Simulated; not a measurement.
**Fe wire along [100], 5 atoms a period: bands by functional and under strain**

What gap, if any, does the Fe wire along [100], 5 atoms a period have, and how does it change with the functional and under strain?

Main program and level: unnamed code; DFT PBE, plane waves, PAW; relaxation of a wire's period, in the first sound run; inputs show where later runs differ.

### Step 1. The structure

The cell holds 5 atoms: 5 Fe. Cell: a = 9.630 Å, b = 9.630 Å, c = 2.830 Å, α = 90.0°, β = 90.0°, γ = 90.0°. Vacuum lies along a and b. The structure's axis is c.

### Step 2. The relaxed wire

Band widths follow the bond lengths, so the wire is relaxed first. The atoms and the third cell vector are free; the box across stays fixed as vacuum. Moments are seeded so that a magnetic state can form if it lies lower. A Fermi-Dirac smearing is set since the result may be a metal. The pressure printed is a third of the stress's trace over the whole box, vacuum included; only the stress along the axis is relaxed.

File input.yaml:

```yaml
crystal:
  lattice:
    - [9.63, 0.0, 0.0]
    - [0.0, 9.63, 0.0]
    - [0.0, 0.0, 2.83]
  atoms:
    - { symbol: Fe, position: [0.5, 0.5, 0.0], spin: 2.4 }
    - { symbol: Fe, position: [0.353063344, 0.353063344, 0.5], spin: 2.4 }
    - { symbol: Fe, position: [0.353063344, 0.646936656, 0.5], spin: 2.4 }
    - { symbol: Fe, position: [0.646936656, 0.353063344, 0.5], spin: 2.4 }
    - { symbol: Fe, position: [0.646936656, 0.646936656, 0.5], spin: 2.4 }
magnetization:
  spin_polarized: true
kpoints:
  mp_grid: { grid: [1, 1, 29] }
scf:
  occupations: { method: fermi_dirac, width: 0.05 }
hamiltonian:
  xc: pbe
relax:
  cell: { fix: [a, b, alpha, beta, gamma] }
  max_steps: 60
```

The run is started by

```
$ dft run input.yaml --threads 8 --pin off --max-ram 16384MiB --backend cpu --events-out ev --progress --plain --runs-dir out
```

Numbers of over 12 decimals in the logs are rounded to 6 here.

The log of the run:

```text
Engine: dft, x86_64-unknown-linux-gnu
Pseudopotentials: kind: paw
Pseudopotential: Fe, paw, valence charge 16, recommended cutoff 420 eV (normal), Fe.paw
Functional definition: PBE
  parameter kappa = 0.804
  parameter beta = 0.066725
  exchange = pbe_x(kappa = kappa, mu = beta*pi^2/3)
  correlation = pbe_c(beta = beta)
Crystal: 5 atoms, lattice volume = 262.445 Å³
Basis set: ecut = 420 eV, 5149 PW (Γ), exchange–correlation on 144×144×40 points (8 copies of the dense FFT grid, shifted against one another)
Bands: 56, of which v1, the nominal top of the filled ones, is band 40 counted from 1 (39 counted from 0)
Symmetry: 16 space group operations
Space group: P4/mmm (ITA 123), of the structure as read, at distance tolerance 6.4e-5 Å
Magnetic group: BNS 123.339 (UNI 999), of the structure as read, at distance tolerance 6.4e-5 Å
k-points: 15 of 29
Non-local potential: Fe, projectors of the file, l = 0: 3, l = 1: 2, l = 2: 3, l = 3: 1
PAW form: soft (Blöchl's): semilocal exchange-correlation on the pseudo side does not see the compensation charge
PAW one-centre angular grid: Fe, 590 points (default); XC on 64 Gauss nodes
Initial density: superposition of atomic densities (neutral atoms: chi_scale 0, normalization atom)
Starting moments: Σ|m| = 12 μB on 5 of 5 sites
Initial wavefunctions: pseudopotential atomic-orbital guess
Functional: x = pbe(κ = 0.804, μ = 0.219515), c = pbe(β = 0.066725)
SCF iter   1: F=—  HF=-22390.734521 eV  |F-HF|=—  |Δ(HF+E_count)|=         —  Δρ=4.28e-2 (↑4.28e-2 ↓3.41e-2)  dr2=1.59e1  dr2_m=2.92e0  M=13.862 μB ∫|m|=13.981 μB  β_m=0.30  ethr=3.10e-3  ⟨swp⟩=8.4  Hψ=7049  notcnv=0  defer=12
Mixer restart at iter 1: flushing history
preconditioner: auto → LDOS  [metal: Δε(μ)=0.006 eV  Ē_g=4.479 eV  σ=0.050 eV  W_gap=0.03  n_scr=38 (ndim 8)  ℏωp=14.5 eV  f_vac=0.553  D(μ)=18.76/eV (n_scr^D=218)]
spin=Collinear: LDOS preconditioning applied to the charge; magnetization (m = ρ↑ − ρ↓) channel mixes plain (no charge-response kernel on spin).
SCF iter   2: F=—  HF=-22390.567314 eV  |F-HF|=—  |Δ(HF+E_count)|=   1.67e-1  Δρ=3.32e-2 (↑3.32e-2 ↓2.80e-2)  dr2=5.28e0  dr2_m=1.99e0  M=14.371 μB ∫|m|=14.541 μB  β_m=0.53  ethr=3.10e-3  ⟨swp⟩=2.6  Hψ=2952  notcnv=0  defer=96
SCF iter   3: F=—  HF=-22393.422024 eV  |F-HF|=—  |Δ(HF+E_count)|=    2.85e0  Δρ=1.61e-2 (↑8.68e-3 ↓1.61e-2)  dr2=3.20e-1  dr2_m=2.80e-1  M=15.188 μB ∫|m|=15.512 μB  β_m=0.59  ethr=3.10e-3  ⟨swp⟩=3.3  Hψ=3014  notcnv=0  defer=94
SCF iter   4: F=—  HF=-22393.570972 eV  |F-HF|=—  |Δ(HF+E_count)|=   1.49e-1  Δρ=8.93e-3 (↑8.93e-3 ↓6.30e-3)  dr2=6.57e-2  dr2_m=1.20e-1  M=15.303 μB ∫|m|=15.707 μB  β_m=0.80  ethr=4.00e-4  ⟨swp⟩=2.6  Hψ=2978  notcnv=0  defer=99
SCF iter   5: F=—  HF=-22393.710413 eV  |F-HF|=—  |Δ(HF+E_count)|=         —  Δρ=3.22e-3 (↑1.19e-3 ↓3.22e-3)  dr2=3.91e-2  dr2_m=3.77e-3  M=15.527 μB ∫|m|=16.024 μB  β_m=0.80  ethr=8.21e-5  ⟨swp⟩=2.8  Hψ=3190  notcnv=0  defer=98
SCF iter   6: F=—  HF=-22393.718259 eV  |F-HF|=—  |Δ(HF+E_count)|=   7.85e-3  Δρ=1.71e-3 (↑1.43e-3 ↓1.71e-3)  dr2=1.62e-2  dr2_m=3.31e-4  M=15.526 μB ∫|m|=16.041 μB  β_m=0.66  ethr=4.88e-5  ⟨swp⟩=2.3  Hψ=3229  notcnv=0  defer=100
SCF iter   7: F=—  HF=-22393.715037 eV  |F-HF|=—  |Δ(HF+E_count)|=   3.22e-3  Δρ=5.44e-4 (↑5.44e-4 ↓3.80e-4)  dr2=1.17e-3  dr2_m=1.87e-4  M=15.549 μB ∫|m|=16.064 μB  β_m=0.83  ethr=2.03e-5  ⟨swp⟩=2.3  Hψ=2550  notcnv=0  defer=99
SCF iter   8: F=—  HF=-22393.715873 eV  |F-HF|=—  |Δ(HF+E_count)|=   8.36e-4  Δρ=1.92e-4 (↑1.66e-4 ↓1.92e-4)  dr2=9.18e-5  dr2_m=3.94e-5  M=15.573 μB ∫|m|=16.092 μB  β_m=0.91  ethr=1.47e-6  ⟨swp⟩=2.0  Hψ=2472  notcnv=0  defer=99
SCF iter   9: F=—  HF=-22393.715924 eV  |F-HF|=—  |Δ(HF+E_count)|=   5.06e-5  Δρ=1.00e-4 (↑6.54e-5 ↓1.00e-4)  dr2=2.23e-5  dr2_m=7.69e-6  M=15.577 μB ∫|m|=16.097 μB  β_m=0.96  ethr=1.15e-7  ⟨swp⟩=2.1  Hψ=2828  notcnv=0  defer=99
SCF iter  10: F=—  HF=-22393.715943 eV  |F-HF|=—  |Δ(HF+E_count)|=   1.91e-5  Δρ=5.40e-5 (↑3.35e-5 ↓5.40e-5)  dr2=7.25e-6  dr2_m=2.11e-6  M=15.578 μB ∫|m|=16.097 μB  β_m=0.98  ethr=2.79e-8  ⟨swp⟩=2.5  Hψ=3091  notcnv=0  defer=99
SCF iter  11: F=—  HF=-22393.715952 eV  |F-HF|=—  |Δ(HF+E_count)|=   9.56e-6  Δρ=2.84e-5 (↑2.78e-5 ↓2.84e-5)  dr2=6.71e-6  dr2_m=4.12e-7  M=15.579 μB ∫|m|=16.099 μB  β_m=0.82  ethr=9.07e-9  ⟨swp⟩=2.1  Hψ=2831  notcnv=0  defer=99
SCF iter  12: F=—  HF=-22393.715951 eV  |F-HF|=—  |Δ(HF+E_count)|=   1.09e-6  Δρ=7.68e-6 (↑6.26e-6 ↓7.68e-6)  dr2=4.67e-7  dr2_m=3.02e-8  M=15.580 μB ∫|m|=16.100 μB  β_m=0.91  ethr=8.39e-9  ⟨swp⟩=2.0  Hψ=2290  notcnv=0  defer=99
SCF iter  13: F=—  HF=-22393.715951 eV  |F-HF|=—  |Δ(HF+E_count)|=   2.34e-7  Δρ=3.68e-6 (↑3.68e-6 ↓2.35e-6)  dr2=1.86e-8  dr2_m=1.63e-8  M=15.580 μB ∫|m|=16.100 μB  β_m=0.92  ethr=5.84e-10  ⟨swp⟩=2.0  Hψ=2318  notcnv=0  defer=99
SCF iter  14: F=-22393.715951 eV  HF=-22393.715951 eV  |F-HF|=1.39e-8  |Δ(HF+E_count)|=   3.02e-8  Δρ=1.77e-6 (↑1.77e-6 ↓1.26e-6)  dr2=1.68e-8  dr2_m=4.38e-10  M=15.580 μB ∫|m|=16.100 μB  ethr=2.32e-11  ⟨swp⟩=2.2  Hψ=5414  notcnv=0
SCF 1 converged in 14 iterations: F = -22393.715951 eV  dr2 = 1.68e-8
  greatest PAW one-centre occupation: 1.003 electrons in one spin orbital (limit 2), on the Fe atom at site 3 (counted from 0), in its partial waves of l = 1
relax step   1: F+E_penalty+E_count = -22393.71595138 eV  Δ(F+E_penalty+E_count) = +0.000e0 eV  max|allowed force component| = 7.938e-1 eV/Å  Δτ_max = 0.0000 Å  P = -3.195 GPa  Ω = 262.445 Å³  fix = [a, b, alpha, beta, gamma]  reactions: a -2.659, b -2.659 GPa  (14 SCF iters, dr2 threshold 1.00e-7 eV, accepted)
Crystal: 5 atoms, lattice volume = 252.972 Å³
Basis set: ecut = 420 eV, 4989 PW (Γ), exchange–correlation on 144×144×40 points (8 copies of the dense FFT grid, shifted against one another)
Initial density: handed on by an earlier stage of this run
Starting moments: Σ|m| = 12 μB on 5 of 5 sites; this step starts from the density that it was given
Initial wavefunctions: those handed on with the density
iter 1 solved again at ethr=2.36e-4 eV; its pass at ethr=3.10e-3 eV (dr2=1.89e-1 eV) is discarded
SCF iter   1: F=—  HF=-22394.036764 eV  |F-HF|=—  |Δ(HF+E_count)|=         —  Δρ=8.95e-3 (↑8.95e-3 ↓8.75e-3)  dr2=1.94e-1  dr2_m=1.59e-1  M=15.280 μB ∫|m|=15.714 μB  β_m=0.30  ethr=2.36e-4  ⟨swp⟩=2.1  Hψ=8370  notcnv=0
preconditioner: auto → LDOS  [metal: Δε(μ)=0.015 eV  Ē_g=4.838 eV  σ=0.050 eV  W_gap=0.08  n_scr=36 (ndim 8)  ℏωp=14.8 eV  f_vac=0.590  D(μ)=11.60/eV (n_scr^D=102)]
[...]
relax step   4: F+E_penalty+E_count = -22394.15217067 eV  Δ(F+E_penalty+E_count) = -5.262e-3 eV  max|allowed force component| = 1.939e-2 eV/Å  Δτ_max = 0.0122 Å  P = +0.086 GPa  Ω = 245.500 Å³  energy of the carried Pulay correction = +2.327e-3 eV  fix = [a, b, alpha, beta, gamma]  reactions: a +0.150, b +0.150 GPa  (9 SCF iters, dr2 threshold 5.00e-7 eV, accepted)
[...]
relax step   5: F+E_penalty+E_count = -22394.15261242 eV  Δ(F+E_penalty+E_count) = -4.418e-4 eV  max|allowed force component| = 3.277e-3 eV/Å  Δτ_max = 0.0063 Å  P = +0.056 GPa  Ω = 244.624 Å³  energy of the carried Pulay correction = +2.452e-3 eV  fix = [a, b, alpha, beta, gamma]  reactions: a +0.068, b +0.068 GPa  (9 SCF iters, dr2 threshold 2.35e-8 eV, accepted)
Basis set: ecut = 420 eV, 4837 PW (Γ), exchange–correlation on 144×144×36 points (8 copies of the dense FFT grid, shifted against one another)
Initial wavefunctions: pseudopotential atomic-orbital guess (no wavefunctions were taken with the density)
iter 1 solved again at ethr=4.59e-6 eV; its pass at ethr=3.10e-3 eV (dr2=3.68e-3 eV) is discarded
SCF iter   1: F=—  HF=-22394.149570 eV  |F-HF|=—  |Δ(HF+E_count)|=         —  Δρ=7.73e-5 (↑7.05e-5 ↓7.73e-5)  dr2=3.59e-5  dr2_m=1.44e-6  M=14.907 μB ∫|m|=15.307 μB  β_m=0.65  ethr=4.59e-6  ⟨swp⟩=3.1  Hψ=11034  notcnv=0
eigensolver tolerance schedule: the retry pair's looser diagonalisation over-reported the residual by 101.39 of it (diagonalisation noise at 0.18 of the residual, at the tolerance the schedule requests for it); recorded, not acted on — ethr = c·dr2/N_el stays at c = 1.0e-1
preconditioner: auto → LDOS  [metal: Δε(μ)=0.016 eV  Ē_g=4.919 eV  σ=0.050 eV  W_gap=0.08  n_scr=20 (ndim 8)  ℏωp=15.0 eV  f_vac=0.591  D(μ)=8.58/eV (n_scr^D=54)]
spin=Collinear: LDOS preconditioning applied to the charge; magnetization (m = ρ↑ − ρ↓) channel mixes plain (no charge-response kernel on spin).
SCF iter   2: F=—  HF=-22394.149764 eV  |F-HF|=—  |Δ(HF+E_count)|=   1.93e-4  Δρ=6.38e-5 (↑6.38e-5 ↓3.37e-5)  dr2=2.13e-5  dr2_m=8.22e-7  M=14.906 μB ∫|m|=15.306 μB  β_m=0.60  ethr=4.49e-8  ⟨swp⟩=2.0  Hψ=2664  notcnv=0
SCF iter   3: F=—  HF=-22394.149761 eV  |F-HF|=—  |Δ(HF+E_count)|=   2.81e-6  Δρ=1.98e-5 (↑1.47e-5 ↓1.98e-5)  dr2=1.61e-6  dr2_m=3.43e-7  M=14.904 μB ∫|m|=15.305 μB  β_m=0.62  ethr=2.67e-8  ⟨swp⟩=2.2  Hψ=2061  notcnv=0
SCF iter   4: F=—  HF=-22394.149762 eV  |F-HF|=—  |Δ(HF+E_count)|=   9.76e-7  Δρ=1.62e-5 (↑1.62e-5 ↓6.65e-6)  dr2=1.00e-6  dr2_m=1.15e-7  M=14.904 μB ∫|m|=15.304 μB  β_m=0.62  ethr=2.02e-9  ⟨swp⟩=2.6  Hψ=3064  notcnv=0
SCF iter   5: F=—  HF=-22394.149762 eV  |F-HF|=—  |Δ(HF+E_count)|=   2.46e-7  Δρ=3.79e-6 (↑3.79e-6 ↓2.69e-6)  dr2=1.08e-7  dr2_m=3.95e-9  M=14.904 μB ∫|m|=15.304 μB  β_m=0.56  ethr=1.25e-9  ⟨swp⟩=2.0  Hψ=2524  notcnv=0
SCF iter   6: F=—  HF=-22394.149762 eV  |F-HF|=—  |Δ(HF+E_count)|=   1.66e-8  Δρ=3.17e-6 (↑3.17e-6 ↓1.61e-6)  dr2=1.35e-8  dr2_m=1.08e-8  M=14.904 μB ∫|m|=15.304 μB  β_m=0.78  ethr=1.35e-10  ⟨swp⟩=2.2  Hψ=2665  notcnv=0
SCF iter   7: F=—  HF=-22394.149762 eV  |F-HF|=—  |Δ(HF+E_count)|=   2.10e-8  Δρ=6.13e-7 (↑6.13e-7 ↓5.31e-7)  dr2=1.25e-9  dr2_m=5.54e-10  M=14.904 μB ∫|m|=15.304 μB  β_m=0.80  ethr=1.69e-11  ⟨swp⟩=2.3  Hψ=2333  notcnv=0
SCF iter   8: F=—  HF=-22394.149762 eV  |F-HF|=—  |Δ(HF+E_count)|=   1.03e-9  Δρ=3.48e-7 (↑3.48e-7 ↓1.99e-7)  dr2=2.09e-10  dr2_m=1.04e-10  M=14.904 μB ∫|m|=15.304 μB  β_m=0.75  ethr=1.56e-12  ⟨swp⟩=2.7  Hψ=2586  notcnv=0
SCF iter   9: F=—  HF=-22394.149762 eV  |F-HF|=—  |Δ(HF+E_count)|=  2.00e-10  Δρ=1.31e-7 (↑1.31e-7 ↓1.17e-7)  dr2=3.03e-11  dr2_m=2.17e-11  M=14.904 μB ∫|m|=15.304 μB  β_m=0.88  ethr=1.00e-12  ⟨swp⟩=1.7  Hψ=1780  notcnv=0
SCF iter  10: F=-22394.149762 eV  HF=-22394.149762 eV  |F-HF|=7.28e-12  |Δ(HF+E_count)|=  8.37e-11  Δρ=5.11e-8 (↑4.47e-8 ↓5.11e-8)  dr2=9.17e-12  dr2_m=2.41e-12  M=14.904 μB ∫|m|=15.304 μB  ethr=1.00e-12  ⟨swp⟩=3.2  Hψ=5469  notcnv=0
SCF 6 converged in 10 iterations: F = -22394.149762 eV  dr2 = 9.17e-12
  greatest PAW one-centre occupation: 1.003 electrons in one spin orbital (limit 2), on the Fe atom at site 4 (counted from 0), in its partial waves of l = 1
relax step   6: F+E_penalty+E_count = -22394.14976199 eV  Δ(F+E_penalty+E_count) = +2.850e-3 eV  max|allowed force component| = 2.992e-3 eV/Å  Δτ_max = 0.0000 Å  P = +0.065 GPa  Ω = 244.624 Å³  fix = [a, b, alpha, beta, gamma]  reactions: a +0.076, b +0.076 GPa  stress off target by 4.14e-2 GPa on what of the cell is left free  SCF on the basis re-selected at this cell (its energy is not comparable with the rows above)  (10 SCF iters)
basis re-selected at this cell: Δ(F+E_penalty+E_count) = +2.850e-3 eV, ΔP = +0.008 GPa vs the last step (what re-selecting the basis moved, of the pressure what is left beyond the Pulay correction that the steps carried, after the strain that the cell walked since its last selection, with what the two solves' SCF thresholds leave and, on support functions, any second-order correction that the steps lacked; it is no measure of the basis error at this ecutwfc). The dense FFT grid was sized anew with the basis: this SCF ran on 72×72×18 points, the steps before it on 72×72×20, so part of this shift can come from that change (see relax.cell in the input reference). [rest of the remark cut]
SCF converged after 10 iterations
Magnetization: 14.9037 μB (47.4519 up, 32.5481 down)
Absolute magnetization: 15.3047 μB (∫|ρ↑−ρ↓|, with the PAW one-centre terms)
Spin contamination: 0.2176 ħ² per cell (⟨S²⟩ above its minimum at these occupations)
Per-site moments (μB) at R_I (Å): [(2.133796, 0.964215), (2.925714, 0.964215), (2.925714, 0.964215), (2.925714, 0.964215), (2.925714, 0.964215)]
Free energy (F): -22394.149762 eV
Harris-Foulkes:  -22394.149762 eV  (|F-HF|=7.28e-12)
Internal energy: -22394.075335 eV  (E = F + TS)
E sigma→0 (E₀):  -22394.112549 eV
Entropy (-TS):   -0.074427 eV (-14.885 meV/atom)
Fermi energy:    1.683642 eV
--- Per-component energies (eV) ---
  E_band       = -2415.250301
  E_kinetic    = 1738.937116
  E_local      = -38603.021609  (includes V_loc(G=0)·N_el)
  E_nonlocal   = 1124.688822
  E_hartree    = 17797.477349
  E_xc         = -575.667937
  E_vxc        = -740.076411  (∫ρ·V_xc dr)
  E_paw        = -6853.070042  (= ΣΔE_a)
  E_vpaw       = -1530.736693  (= ΣTr[D̂ρ^β])
  E_aug_tail   = 0.004204  (compensation charges beyond the density's cutoff)
  E_ewald      = 2976.576761
  E_smearing   = -0.074427  (= −TS)
  E_closure    = -0.000000  (closes the sum)
  Σ components = -22394.149762   (vs F -22394.149762, Δ=0.00e0)
--- Forces (eV/Å), atoms counted from 1 ---
  atom   1  Fe     0.00000000     0.00000000     0.00000000
  atom   2  Fe     0.00299192     0.00299192     0.00000000
  atom   3  Fe     0.00299192    -0.00299192     0.00000000
  atom   4  Fe    -0.00299192     0.00299192     0.00000000
  atom   5  Fe    -0.00299192    -0.00299192     0.00000000
  max |Σ_I F_I| component: 4.34e-19 eV/Å
--- Stress (GPa, compression-positive) ---
        0.076423       0.000000       0.000000
        0.000000       0.076423       0.000000
        0.000000       0.000000       0.041355
  P = ⅓ Tr σ = 0.0647 GPa (0.647 kbar)
--- Relaxed structure (5 steps of the walk, 5 accepted, 1 SCFs on fresh bases) ---
  F+E_penalty+E_count = -22394.14976199 eV   max|allowed force component| = 2.992e-3 eV/Å   (the final SCF, on the basis selected at the relaxed cell)
  cell:  # Å, volume = 244.6242 Å³
    - [9.63, 0.0, 0.0]
    - [0.0, 9.63, 0.0]
    - [0.0, 0.0, 2.637830]
  atoms:
    - { symbol: Fe, position: [0.5, 0.5, 0.0] }
    - { symbol: Fe, position: [0.358296, 0.358296, 0.500000] }
    - { symbol: Fe, position: [0.358296, 0.641704, 0.500000] }
    - { symbol: Fe, position: [0.641704, 0.358296, 0.500000] }
    - { symbol: Fe, position: [0.641704, 0.641704, 0.500000] }
```

It took 22 s on 8 threads of Intel Xeon 6975P-C (Granite Rapids), shared host; peak memory 1.2 GiB.

Step by step:

| step | energy less that of the first step (eV) | largest force component (eV/Å) | pressure (GPa) | volume (Å³) |
| --- | --- | --- | --- | --- |
| 1 | 0.0000 | 0.7938 | -3.19 | 262.45 |
| 2 | -0.3784 | 0.2584 | -1.14 | 252.97 |
| 3 | -0.4310 | 0.1221 | 0.46 | 245.06 |
| 4 | -0.4362 | 0.0194 | 0.09 | 245.50 |
| 5 | -0.4367 | 0.0033 | 0.06 | 244.62 |
| 6* | -0.4338 | 0.0030 | 0.06 | 244.62 |

Relaxation steps marked * repeat the geometry before them on a plane-wave basis chosen anew for their cell, so energy and pressure can jump there.

Forces are held to the 16 operations that the run works with; a distortion that breaks them can't arise in this run.

| cell as run | before | after | change |
| --- | --- | --- | --- |
| c (Å) | 2.830 | 2.638 | -6.8 % |

The atoms that moved most (Å, along periodic axes as changes of fractional coordinates times the final cell, across vacuum about the mean position):

| atom | dx | dy | dz | length |
| --- | --- | --- | --- | --- |
| Fe2 | 0.050 | 0.050 | 0.000 | 0.071 |
| Fe3 | 0.050 | -0.050 | 0.000 | 0.071 |
| Fe4 | -0.050 | 0.050 | 0.000 | 0.071 |
| Fe5 | -0.050 | -0.050 | 0.000 | 0.071 |

Final coordinates:

```xyz
5
Lattice="9.6300 0.0000 0.0000 0.0000 9.6300 0.0000 0.0000 0.0000 2.6378" Properties=species:S:1:pos:R:3
Fe    4.8150    4.8150    0.0000
Fe    3.4504    3.4504    1.3189
Fe    3.4504    6.1796    1.3189
Fe    6.1796    3.4504    1.3189
Fe    6.1796    6.1796    1.3189
```

Numbers from this step:

```
energy at zero smearing    : -22394.1125 eV
total moment               : 14.90 μB
absolute moment            : 15.30 μB
cell length along the wire : 2.638 Å
```

Site moment by atom:

| atom | site moment (μB) |
| --- | --- |
| Fe1 | 2.13 |
| Fe2 | 2.93 |
| Fe3 | 2.93 |
| Fe4 | 2.93 |
| Fe5 | 2.93 |

The cell's length comes to 2.638 Å with an absolute moment of 15.30 μB a cell.

(Continued in part 2 of 3.)

[Logs are printed without paths, hosts, clocks, repeated set-up lines and the standing remarks that a program may print on its own settings, such as how far it seeks lower states.]

[Hosts, paths, dates, database ids (printed as entryN), source tags and the programs' standing remarks are cut or masked in the printed files.]
